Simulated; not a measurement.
# BaPbO3 (model cell, started as cubic perovskite with Pb in the octahedra): a soft mode frozen in

Aim: this structure of BaPbO3 (model cell, started as cubic perovskite with Pb in the octahedra) is to be tested for unstable modes, and one is followed downhill.

Method: DFT PBEsol, scalar-relativistic, plane waves, PAW; PAW set soft_1.

The structure was built from a prototype and need not be the compound's stable phase.

### 1. The structure

Symmetry: Pm-3m, No. 221, cubic system. The conventional cell has a = 4.281 Å, b = 4.281 Å, c = 4.281 Å, α = 90.00°, β = 90.00°, γ = 90.00°. Ba has 12 O at 3.03 Å nearest. Pb has 6 O at 2.14 Å nearest. Nearest to O lie 2 Pb at 2.14 Å and 4 Ba at 3.03 Å. Farther neighbours and most contacts between anions are not listed.

### 2. The dispersion

The cell comes from relaxations at this level that are not shown. Stability and thermal properties need the whole zone. Linear response on a 4×4×4 q mesh gives force constants as far as a supercell of that size would.

Input file input.yaml:

```yaml
crystal:
  lattice:
    - [4.2810551391, 0.0, 0.0]
    - [0.0, 4.2810551391, 0.0]
    - [0.0, 0.0, 4.2810551391]
  atoms:
    - { symbol: Ba, position: [0.0, 0.0, 0.0] }
    - { symbol: Pb, position: [0.5, 0.5, 0.5] }
    - { symbol: O, position: [0.5, 0.5, 0.0] }
    - { symbol: O, position: [0.5, 0.0, 0.5] }
    - { symbol: O, position: [0.0, 0.5, 0.5] }
kpoints:
  mp_grid: { grid: [8, 8, 8] }
hamiltonian:
  xc: pbesol
  pseudopotentials: { kind: paw, paw: { folder: soft_1 }, xc_functional: pbe }
scf:
  occupations: { method: methfessel_paxton, width: 0.2 }
output:
  eigenvalues: true
phonons:
  method: dfpt
  qmesh: [4, 4, 4]
  temperatures: { t_max: 1000, t_step: 50 }
  qpath:
    path:
      - [[0.0, 0.0, 0.0], [0.0, 0.5, 0.0], [0.5, 0.5, 0.0], [0.0, 0.0, 0.0], [0.5, 0.5, 0.5], [0.0, 0.5, 0.0]]
      - [[0.5, 0.5, 0.5], [0.5, 0.5, 0.0]]
    npoints: 10
```

Run with:

```
> dft run input.yaml --threads 4 --pin off --max-ram 16384MiB --backend cpu --events-out ev --progress --plain --runs-dir out
```

Numbers of over 12 decimals in the logs are rounded to 6 here.

Log:

```text
Engine: dft, aarch64-unknown-linux-gnu
Pseudopotentials: kind: paw
Pseudopotential: Ba, paw, valence charge 10, recommended cutoff 420 eV (normal), soft_1/Ba.paw
Pseudopotential: Pb, paw, valence charge 14, recommended cutoff 420 eV (normal), soft_1/Pb.paw
Pseudopotential: O, paw, valence charge 6, recommended cutoff 420 eV (normal), soft_1/O.paw
Functional definition: PBEsol
  exchange = pbesol_x
  correlation = pbesol_c
Crystal: 5 atoms, lattice volume = 78.461 Å³
Basis set: ecut = 420 eV, 1551 PW (Γ), exchange–correlation on 60×60×60 points (8 copies of the dense FFT grid, shifted against one another)
Bands: 26, of which v1, the nominal top of the filled ones, is band 21 counted from 1 (20 counted from 0)
Symmetry: 48 space group operations
k-points: 35 of 512
Non-local potential: Ba, projectors of the file, l = 0: 3, l = 1: 2, l = 2: 2, l = 3: 2
Non-local potential: Pb, projectors of the file, l = 0: 2, l = 1: 2, l = 2: 2, l = 3: 1
Non-local potential: O, projectors of the file, l = 0: 2, l = 1: 2, l = 2: 1
PAW form: soft (Blöchl's): semilocal exchange-correlation on the pseudo side does not see the compensation charge
PAW frozen core: Ba, regenerated for the run's functional, and the local potential with it (the file was generated under x = pbe(κ = 0.804, μ = 0.219515), c = pbe(β = 0.066725))
PAW frozen core: Pb, regenerated for the run's functional, and the local potential with it (the file was generated under x = pbe(κ = 0.804, μ = 0.219515), c = pbe(β = 0.066725))
PAW frozen core: O, regenerated for the run's functional, and the local potential with it (the file was generated under x = pbe(κ = 0.804, μ = 0.219515), c = pbe(β = 0.066725))
PAW one-centre angular grid: Ba, 194 points (default); XC on 64 Gauss nodes
PAW one-centre angular grid: Pb, 590 points (default); XC on 64 Gauss nodes
PAW one-centre angular grid: O, 110 points (default); XC on 64 Gauss nodes
Initial density: superposition of atomic densities (chi_scale 0.1, normalization cell, long waves kept (reshape's long-wave potential 0.00 eV rms))
Initial wavefunctions: pseudopotential atomic-orbital guess
Functional: x = pbesol(κ = 0.804, μ = 0.123457), c = pbesol(β = 0.046)
SCF iter   1: F=—  HF=-19304.939632 eV  |F-HF|=—  |Δ(HF+E_count)|=         —  Δρ=5.67e-2  dr2=3.60e0  ethr=3.10e-3  ⟨swp⟩=10.7  Hψ=5992  notcnv=0
preconditioner: auto → Resta (q_TF=auto, 2.458 Å⁻¹)  ε∞=4.8  [insulator: Δε(μ)=0.307 eV  Ē_g=13.648 eV  σ=0.200 eV  W_gap=0.63  n_scr=18 (ndim 8)  ℏωp=26.5 eV  f_vac=0.000  D(μ)=0.30/eV (n_scr^D=0)  ε∞_Penn≈4.8]
SCF iter   2: F=—  HF=-19304.046749 eV  |F-HF|=—  |Δ(HF+E_count)|=   8.93e-1  S|Δr|=    0.00e0  Δρ=3.21e-2  dr2=1.32e0  ethr=3.10e-3  ⟨swp⟩=3.8  Hψ=1927  notcnv=0  defer=31
SCF iter   3: F=—  HF=-19303.526392 eV  |F-HF|=—  |Δ(HF+E_count)|=   5.20e-1  S|Δr|=    0.00e0  Δρ=8.18e-3  dr2=8.00e-2  ethr=3.10e-3  ⟨swp⟩=4.2  Hψ=1755  notcnv=0  defer=31
SCF iter   4: F=—  HF=-19303.498131 eV  |F-HF|=—  |Δ(HF+E_count)|=   2.83e-2  S|Δr|=    0.00e0  Δρ=1.89e-3  dr2=2.66e-3  ethr=1.90e-4  ⟨swp⟩=3.4  Hψ=2088  notcnv=0  defer=32
SCF iter   5: F=—  HF=-19303.498125 eV  |F-HF|=—  |Δ(HF+E_count)|=   5.50e-6  S|Δr|=    0.00e0  Δρ=3.60e-4  dr2=1.24e-4  ethr=6.33e-6  ⟨swp⟩=2.6  Hψ=1545  notcnv=0  defer=31
SCF iter   6: F=—  HF=-19303.498115 eV  |F-HF|=—  |Δ(HF+E_count)|=   9.83e-6  S|Δr|=    0.00e0  Δρ=7.75e-5  dr2=3.54e-6  ethr=2.95e-7  ⟨swp⟩=2.7  Hψ=1755  notcnv=0  defer=31
SCF iter   7: F=—  HF=-19303.498121 eV  |F-HF|=—  |Δ(HF+E_count)|=   5.41e-6  S|Δr|=    0.00e0  Δρ=1.95e-5  dr2=2.82e-7  ethr=8.43e-9  ⟨swp⟩=2.2  Hψ=1512  notcnv=0  defer=31
SCF iter   8: F=—  HF=-19303.498121 eV  |F-HF|=—  |Δ(HF+E_count)|=   2.98e-7  S|Δr|=    0.00e0  Δρ=4.59e-6  dr2=1.93e-8  ethr=6.73e-10  ⟨swp⟩=2.0  Hψ=1355  notcnv=0  defer=31
SCF iter   9: F=—  HF=-19303.498121 eV  |F-HF|=—  |Δ(HF+E_count)|=   2.60e-8  S|Δr|=    0.00e0  Δρ=1.31e-6  dr2=1.48e-9  ethr=4.60e-11  ⟨swp⟩=2.5  Hψ=1740  notcnv=0  defer=31
SCF iter  10: F=—  HF=-19303.498121 eV  |F-HF|=—  |Δ(HF+E_count)|=  6.91e-11  S|Δr|=    0.00e0  Δρ=4.16e-7  dr2=8.10e-11  ethr=3.51e-12  ⟨swp⟩=2.1  Hψ=1555  notcnv=0  defer=31
SCF iter  11: F=-19303.498121 eV  HF=-19303.498121 eV  |F-HF|=3.64e-12  |Δ(HF+E_count)|=  1.09e-11  S|Δr|=    0.00e0  Δρ=6.86e-8  dr2=2.37e-12  ethr=1.00e-12  ⟨swp⟩=18.3  Hψ=7062  notcnv=0
SCF 1 converged in 11 iterations: F = -19303.498121 eV  dr2 = 2.37e-12
  greatest PAW one-centre occupation: 0.986 electrons in one spin orbital (limit 2), on the Pb atom at site 1 (counted from 0), in its partial waves of l = 2
Initial density: read from a saved state, or passed on in memory by an earlier SCF of this step, an earlier step, the calling program or the single point that the run made first
iter 1 solved again at ethr=6.15e-7 eV; its pass at ethr=3.10e-3 eV (dr2=2.58e-4 eV) is discarded
SCF iter   1: F=—  HF=-19303.498118 eV  |F-HF|=—  |Δ(HF+E_count)|=         —  Δρ=2.30e-6  dr2=1.75e-9  ethr=6.15e-7  ⟨swp⟩=3.5  Hψ=7894  notcnv=0
eigensolver tolerance schedule: the retry pair's looser diagonalisation over-reported the residual by 147337.85 of it (diagonalisation noise at an unbounded share of the residual, at the tolerance the schedule requests for it); recorded, not acted on — ethr = c·dr2/N_el stays at c = 1.0e-1
preconditioner: auto → Kerker (q_TF=auto, 2.458 Å⁻¹)  [metal: Δε(μ)=0.001 eV  Ē_g=15.630 eV  σ=0.200 eV  W_gap=0.01  n_scr=18 (ndim 8)  ℏωp=27.2 eV  f_vac=0.000  D(μ)=1.01/eV (n_scr^D=6)]
SCF iter   2: F=—  HF=-19303.498121 eV  |F-HF|=—  |Δ(HF+E_count)|=   3.29e-6  S|Δr|=    0.00e0  Δρ=1.13e-6  dr2=2.82e-10  ethr=4.17e-12  ⟨swp⟩=5.1  Hψ=2943  notcnv=0
SCF iter   3: F=—  HF=-19303.498121 eV  |F-HF|=—  |Δ(HF+E_count)|=  5.82e-11  S|Δr|=    0.00e0  Δρ=7.45e-7  dr2=1.38e-10  ethr=1.00e-12  ⟨swp⟩=1.2  Hψ=922  notcnv=0
SCF iter   4: F=—  HF=-19303.498121 eV  |F-HF|=—  |Δ(HF+E_count)|=  3.27e-11  S|Δr|=    0.00e0  Δρ=3.80e-7  dr2=4.68e-11  ethr=1.00e-12  ⟨swp⟩=1.1  Hψ=915  notcnv=0
SCF iter   5: F=—  HF=-19303.498121 eV  |F-HF|=—  |Δ(HF+E_count)|=  3.64e-12  S|Δr|=    0.00e0  Δρ=3.00e-7  dr2=3.02e-11  ethr=1.00e-12  ⟨swp⟩=1.1  Hψ=926  notcnv=0
SCF iter   6: F=—  HF=-19303.498121 eV  |F-HF|=—  |Δ(HF+E_count)|=  3.64e-12  S|Δr|=    0.00e0  Δρ=2.06e-7  dr2=1.41e-11  ethr=1.00e-12  ⟨swp⟩=1.2  Hψ=923  notcnv=0
SCF iter   7: F=-19303.498121 eV  HF=-19303.498121 eV  |F-HF|=7.28e-12  |Δ(HF+E_count)|=  7.28e-12  S|Δr|=    0.00e0  Δρ=5.83e-8  dr2=1.13e-12  ethr=1.00e-12  ⟨swp⟩=6.3  Hψ=3172  notcnv=0
SCF 2 converged in 7 iterations: F = -19303.498121 eV  dr2 = 1.13e-12
phonons: the bands overlap, so this run is a metal and interpolates without the dipole-dipole term. If the crystal is really an insulator or semiconductor, its LO-TO splitting is missing
NSCF: frozen V_eff on 35 k-points
NSCF: frozen V_eff on 125 k-points
DFPT response loops at q = (0, 0, 0) (fractional): preconditioner auto → Kerker (q_TF=auto, 2.458 Å⁻¹) (partly filled bands, converged f_vac=0.000); β = 1.00, the filter's whole step (`scf.mixing.beta` (0.50) is not read by the response loops under this deck's `scf.mixing.preconditioner`; to damp them name `kerker` or `kerker_dos`, under which they read `scf.mixing.beta`, and type it under 1.00, their step now; both keys bind the ground state too); Broyden in place of MSR1
NSCF: frozen V_eff on 400 k-points
DFPT response loops at q = (0, 0, 0.25) (fractional): mixed as the last ones told, above
NSCF: frozen V_eff on 250 k-points
DFPT response loops at q = (0, 0, -0.5) (fractional): mixed as the last ones told, above
NSCF: frozen V_eff on 640 k-points
DFPT response loops at q = (0, 0.25, 0.25) (fractional): mixed as the last ones told, above
NSCF: frozen V_eff on 400 k-points
DFPT response loops at q = (0, 0.25, -0.5) (fractional): mixed as the last ones told, above
NSCF: frozen V_eff on 250 k-points
DFPT response loops at q = (0, -0.5, -0.5) (fractional): mixed as the last ones told, above
NSCF: frozen V_eff on 1024 k-points
DFPT response loops at q = (0.25, 0.25, 0.25) (fractional): mixed as the last ones told, above
NSCF: frozen V_eff on 640 k-points
DFPT response loops at q = (0.25, 0.25, -0.5) (fractional): mixed as the last ones told, above
NSCF: frozen V_eff on 400 k-points
DFPT response loops at q = (0.25, -0.5, -0.5) (fractional): mixed as the last ones told, above
NSCF: frozen V_eff on 250 k-points
DFPT response loops at q = (-0.5, -0.5, -0.5) (fractional): mixed as the last ones told, above
SCF converged after 11 iterations
Stability not checked: this state was not tested for a lower state beside it, because cold or Methfessel-Paxton smearing, or corrected tetrahedra, fill the levels in a way that the test cannot read (fill_not_monotonic; see scf.lower_state_search)
Free energy (F): -19303.498121 eV
Harris-Foulkes:  -19303.498121 eV  (|F-HF|=3.64e-12)
Internal energy: -19303.509131 eV  (E = F + TS)
E sigma→0 (E₀):  -19303.500874 eV
Entropy (-TS):   0.011009 eV (2.202 meV/atom)
Fermi energy:    9.134061 eV
--- Per-component energies (eV) ---
  E_band       = -15.323754
  E_kinetic    = 958.980775
  E_local      = -2322.965442  (includes V_loc(G=0)·N_el)
  E_nonlocal   = 567.517973
  E_hartree    = 888.825932
  E_xc         = -608.539649
  E_vxc        = -533.905308  (∫ρ·V_xc dr)
  E_paw        = -15836.631384  (= ΣΔE_a)
  E_vpaw       = -462.605780  (= ΣTr[D̂ρ^β])
  E_aug_tail   = 0.002234  (compensation charges beyond the density's cutoff)
  E_ewald      = -2951.019041
  E_core_change = 0.319471  (= ΣΔE_core)
  E_smearing   = 0.011009  (= −TS)
  E_closure    = 0.000000  (closes the sum)
  Σ components = -19303.498121   (vs F -19303.498121, Δ=0.00e0)
--- Band table (eV; the first three rows and the last of 35) ---
  k-point 0: bands = [... 17 lower, 8.1491, 8.1491, 8.5168, 8.5168, 8.5168, 13.8035, 13.8035, 15.5004, ... 1 higher]
  k-point 1: bands = [... 17 lower, 8.1202, 8.1202, 8.4848, 8.4848, 8.9871, 14.0243, 14.0326, 15.7892, ... 1 higher]
  k-point 2: bands = [... 17 lower, 8.0626, 8.0626, 8.4094, 8.4094, 10.3012, 14.5672, 14.6167, 16.2366, ... 1 higher]
  k-point 34: bands = [... 17 lower, 9.0651, 9.0651, 9.1352, 9.1352, 13.9135, 13.9135, 13.9135, 15.8999, ... 1 higher]
--- Phonons (Γ-DFPT): 4 representative perturbations + reference (Σ response iterations 13) ---
  ASR residual: 4.663e-5 → 0.000e0 eV/Å²; symmetrization residual: 1.010e-6 eV/Å²
  ASR residual per site (eV/Å²): 1.21e-6 1.35e-6 4.66e-5 4.66e-5 4.66e-5
  Γ frequencies (cm⁻¹): 0.00 0.00 0.00 44.04 44.04 44.04 83.25 83.25 83.25 130.94 130.94 130.94 564.34 564.34 564.34
--- Phonons (arbitrary-q DFPT): 10 irreducible q on the 4×4×4 mesh ---
  q = [0.0000, 0.0000, 0.0000] (star 1, of the zone-centre solve; hermiticity 1.15e-7, symmetrization 1.92e-12): -0.00 0.00 0.00 44.04 44.04 44.04 83.25 83.25 83.25 130.94 130.94 130.94 564.34 564.34 564.34
  q = [0.0000, 0.0000, 0.2500] (star 6, 9 solved perturbations in 1560 linear systems a pass and spin channel, the states on 200 of 512 k-point pairs; hermiticity 2.70e-7, symmetrization 1.36e-12): 40.24 40.24 59.88 59.88 78.71 102.07 102.07 110.73 125.25 130.52 130.52 222.61 568.16 568.16 579.01
  q = [0.0000, 0.0000, -0.5000] (star 3, 9 solved perturbations in 975 linear systems a pass and spin channel, the states on 125 of 512 k-point pairs; hermiticity 1.26e-7, symmetrization 5.31e-13): 52.50 52.50 72.47 72.47 99.59 120.58 120.58 131.22 131.22 135.00 161.43 282.16 572.02 572.02 591.26
  q = [0.0000, 0.2500, 0.2500] (star 12, 9 solved perturbations in 2460 linear systems a pass and spin channel, the states on 320 of 512 k-point pairs; hermiticity 1.65e-7, symmetrization 1.53e-13): -80.03 35.87 51.64 76.12 77.70 97.10 116.53 124.20 132.11 162.94 168.76 264.71 501.39 572.10 626.68
  q = [0.0000, 0.2500, -0.5000] (star 12, 15 solved perturbations on 200 of 512 k-point pairs; hermiticity 2.03e-7, symmetrization 1.37e-14): -108.48 51.83 57.89 64.51 87.47 111.47 131.45 135.44 146.01 174.53 196.12 285.99 468.10 575.99 635.82
  q = [0.0000, -0.5000, -0.5000] (star 3, 9 solved perturbations in 975 linear systems a pass and spin channel, the states on 125 of 512 k-point pairs; hermiticity 9.90e-8, symmetrization 9.40e-14): -150.22 27.51 27.51 60.67 97.27 136.14 136.14 142.10 142.10 208.81 208.81 292.64 310.38 579.83 642.34
  q = [0.2500, 0.2500, 0.2500] (star 8, 4 solved perturbations in 1376 linear systems a pass and spin channel, the states on 512 of 512 k-point pairs; hermiticity 1.21e-7, symmetrization 2.25e-13): -99.26 -62.26 -62.26 56.67 56.67 73.53 141.93 148.71 148.71 195.12 195.12 270.90 503.84 503.84 646.45
  q = [0.2500, 0.2500, -0.5000] (star 12, 9 solved perturbations in 2460 linear systems a pass and spin channel, the states on 320 of 512 k-point pairs; hermiticity 1.78e-7, symmetrization 5.69e-13): -125.05 -93.47 -68.70 61.26 63.55 66.84 147.61 149.68 183.02 206.11 215.13 274.94 451.51 506.96 652.70
  q = [0.2500, -0.5000, -0.5000] (star 6, 9 solved perturbations in 1560 linear systems a pass and spin channel, the states on 200 of 512 k-point pairs; hermiticity 1.65e-7, symmetrization 2.15e-13): -157.67 -113.92 -113.92 63.82 63.82 65.68 150.33 184.54 184.54 226.15 226.15 268.53 316.06 493.27 656.45
  q = [-0.5000, -0.5000, -0.5000] (star 1, 4 solved perturbations in 350 linear systems a pass and spin channel, the states on 125 of 512 k-point pairs; hermiticity 2.88e-8, symmetrization 1.02e-13): -163.44 -163.44 -163.44 65.58 65.58 65.58 189.91 189.91 189.91 240.92 240.92 240.92 319.77 319.77 658.29
  sum rule: each row above includes the acoustic sum rule's correction from the zone centre's row sums; it moved no ω² by more than (0.89 cm⁻¹)²
  mesh force constants: q→R imaginary residual 1.21e-18; ASR residual 4.663e-5 → 0.000e0 eV/Å²; symmetrization residual 1.066e-14 eV/Å²
  interpolated dispersion: 62 rows × 15 modes
  density of states and harmonic sums: on the 16×16×16 q-mesh, interpolated from the force constants of a 4×4×4 supercell (no non-analytic term)
  largest difference from the sums on the solved wave vectors: F 7.51e-2 eV, S 9.08e-5 and C_V 2.16e-5 eV/K
  zero-point energy: 0.185082 eV/cell   skipped modes (ω ≤ 0): 251, of them read as no rigid motion or as one in doubt: 248 (1.552e0 modes/cell left out, lowest -163.44 cm⁻¹)   left out of the sums: 1.03e-1 of the cell's modes: C_V's classical limit lies that fraction below 3 k_B per atom; for a crystal, a wire or a layer, F and S can be off by more, and a phonons.interpolated_qmesh denser along its periods is the remedy for the sampling
```

It took 13 min on 4 threads of Arm Neoverse V1, shared host; peak memory 2.7 GiB; 52 min of CPU time.

This step gave:

| Quantity | Value |
| --- | --- |
| volume per atom | 15.69 Å³ |
| gap on the k-mesh | 0 eV |
| sum-rule residual before enforcement | 4.66e-5 eV/Å² |
| lowest frequency on the path | -163.4 cm⁻¹ |
| point group | m-3m |
| highest frequency on the path or at a solved wavevector | 659.7 cm⁻¹ |
| highest optical mode at the zone centre (no LO-TO term) | 564.3 cm⁻¹ |
| lowest optical zone-centre mode | 44.04 cm⁻¹ |
| lowest mode on the q mesh (acoustic modes at Γ apart) | -163.4 cm⁻¹ |

Frequencies (cm⁻¹) solved at each irreducible wavevector; negative means imaginary. Frequencies by wavevector, by row:

| q in reciprocal lattice units | star | mode 1 | mode 2 | mode 3 | mode 4 | mode 13 | mode 14 | mode 15 |
| --- | --- | --- | --- | --- | --- | --- | --- | --- |
| 0 0 0 | 1 | 0 | 0 | 0 | 44 | 564.3 | 564.3 | 564.3 |
| 0 0 0.25 | 6 | 40.2 | 40.2 | 59.9 | 59.9 | 568.2 | 568.2 | 579 |
| 0 0 -0.5 | 3 | 52.5 | 52.5 | 72.5 | 72.5 | 572 | 572 | 591.3 |
| 0 0.25 0.25 | 12 | -80 | 35.9 | 51.6 | 76.1 | 501.4 | 572.1 | 626.7 |
| 0 0.25 -0.5 | 12 | -108.5 | 51.8 | 57.9 | 64.5 | 468.1 | 576 | 635.8 |
| 0 -0.5 -0.5 | 3 | -150.2 | 27.5 | 27.5 | 60.7 | 310.4 | 579.8 | 642.3 |
| 0.25 0.25 0.25 | 8 | -99.3 | -62.3 | -62.3 | 56.7 | 503.8 | 503.8 | 646.5 |
| 0.25 0.25 -0.5 | 12 | -125 | -93.5 | -68.7 | 61.3 | 451.5 | 507 | 652.7 |
| 0.25 -0.5 -0.5 | 6 | -157.7 | -113.9 | -113.9 | 63.8 | 316.1 | 493.3 | 656.5 |
| -0.5 -0.5 -0.5 | 1 | -163.4 | -163.4 | -163.4 | 65.6 | 319.8 | 319.8 | 658.3 |

Interpolated from a 4×4×4 q mesh. The phonon branches at the labelled points (cm⁻¹):

| point | branch 1 | branch 2 | branch 3 | branch 4 | branch 12 | branch 13 | branch 14 | branch 15 |
| --- | --- | --- | --- | --- | --- | --- | --- | --- |
| Γ | 0 | 0 | 0 | 44 | 131 | 564 | 564 | 564 |
| halfway | 40 | 40 | 60 | 60 | 223 | 568 | 568 | 579 |
| X | 52 | 52 | 72 | 72 | 282 | 572 | 572 | 591 |
| halfway | -108 | 52 | 58 | 64 | 286 | 468 | 576 | 636 |
| M | -150 | 28 | 28 | 61 | 293 | 310 | 580 | 642 |
| halfway | -80 | 36 | 52 | 76 | 265 | 501 | 572 | 627 |
| Γ | 0 | 0 | 0 | 44 | 131 | 564 | 564 | 564 |
| halfway | -99 | -62 | -62 | 57 | 271 | 504 | 504 | 646 |
| R | -163 | -163 | -163 | 66 | 241 | 320 | 320 | 658 |
| halfway | -125 | -94 | -69 | 61 | 275 | 452 | 507 | 653 |
| X | 52 | 52 | 72 | 72 | 282 | 572 | 572 | 591 |
| jump to R | -163 | -163 | -163 | 66 | 241 | 320 | 320 | 658 |
| halfway | -158 | -114 | -114 | 64 | 268 | 316 | 493 | 656 |
| M | -150 | 28 | 28 | 61 | 293 | 310 | 580 | 642 |

Symmetry leaves 10 wavevectors to solve. The lowest mode among them, the acoustic zeros apart, lies at q = (-0.5, -0.5, -0.5) and is imaginary, 163.4i cm⁻¹, so the energy falls along it.

### 3. The mode frozen in, largest atomic shift 0 Å

The mode followed lies at q = (-0.5, -0.5, -0.5) with frequency 163.4i cm⁻¹ and is 3-fold degenerate, the softest among the wavevectors solved. At small amplitude the distorted cell has space group no. 167 by a symmetry search on the positions. The undistorted cell that holds it gives the zero of energy on the same k mesh.

System of this step: BaPbO3 (model cell, started as cubic perovskite with Pb in the octahedra). It takes space group Pm-3m (No. 221, cubic). The conventional cell has a = 4.281 Å, b = 4.281 Å, c = 4.281 Å, α = 90.00°, β = 90.00°, γ = 90.00°. Nearest to Ba lie 12 O at 3.03 Å. Nearest to Pb lie 6 O at 2.14 Å. O has 2 Pb at 2.14 Å and 4 Ba at 3.03 Å nearest. Farther neighbours and most contacts between anions are not listed.

input.yaml, the sections that differ from step 2:

```yaml
crystal:
  lattice:
    - [4.2810551391, 4.2810551391, 0.0]
    - [4.2810551391, 0.0, 4.2810551391]
    - [4.2810551391, 0.0, -4.2810551391]
  atoms:
    - { symbol: Ba, position: [0.0, 0.0, 1.0] }
    - { symbol: Ba, position: [0.0, 0.5, 0.5] }
    - { symbol: Pb, position: [0.5, 0.25, 0.75] }
    - { symbol: Pb, position: [0.5, 0.75, 0.25] }
    - { symbol: O, position: [0.5, 0.5, 0.5] }
    - { symbol: O, position: [0.5, 0.0, 0.0] }
    - { symbol: O, position: [0.0, 0.0, 0.5] }
    - { symbol: O, position: [0.0, 0.5, 0.0] }
    - { symbol: O, position: [0.5, 0.0, 0.5] }
    - { symbol: O, position: [0.5, 0.5, 0.0] }
output:
  forces: true
  stress: true
  eigenvalues: true
# kpoints, hamiltonian, scf: as in step 2
# phonons: removed
```

Log:

```text
[...]
Crystal: 10 atoms, lattice volume = 156.922 Å³
Basis set: ecut = 420 eV, 3119 PW (Γ), exchange–correlation on 90×90×90 points (8 copies of the dense FFT grid, shifted against one another)
Bands: 52, of which v1, the nominal top of the filled ones, is band 42 counted from 1 (41 counted from 0)
Symmetry: 96 space group operations
[...]
k-points: 29 of 512
[...]
k-point 0: bands = [... 38 lower, 9.0644, 9.0644, 9.0644, 9.1362, 9.1362, 13.8028, 13.8028, 13.9136, ... 6 higher]
  k-point 1: bands = [... 38 lower, 8.8617, 8.8617, 9.0258, 9.0448, 9.0448, 13.9237, 13.9722, 13.9722, ... 6 higher]
  k-point 2: bands = [... 38 lower, 8.5459, 8.9174, 8.9198, 8.9198, 9.6559, 13.6767, 14.4105, 14.4105, ... 6 higher]
  k-point 28: bands = [... 38 lower, 8.4334, 8.4334, 8.6712, 8.6712, 13.0168, 13.0168, 15.7468, 15.7468, ... 6 higher]
[key lines of the parts left out:]
SCF converged after 10 iterations
Free energy (F): -38606.999784 eV
Fermi energy:    9.133226 eV
P = ⅓ Tr σ = 0.0365 GPa (0.365 kbar)
```

Elapsed: 5.4 s, on 4 threads; peak memory 0.64 GiB.

This step gave:

```yaml
pressure: 0.03652 GPa
energy_from_the_undistorted_cell: 0 meV/atom
```

The run ends at a pressure of 0.04 GPa.

[end of part 1 of 3]

[Logs are printed without paths, hosts, clocks, repeated set-up lines and the standing remarks that a program may print on its own settings, such as how far it seeks lower states.]

[Hosts, paths, dates, database ids (printed as entryN), source tags and the programs' standing remarks are cut or masked in the printed files.]
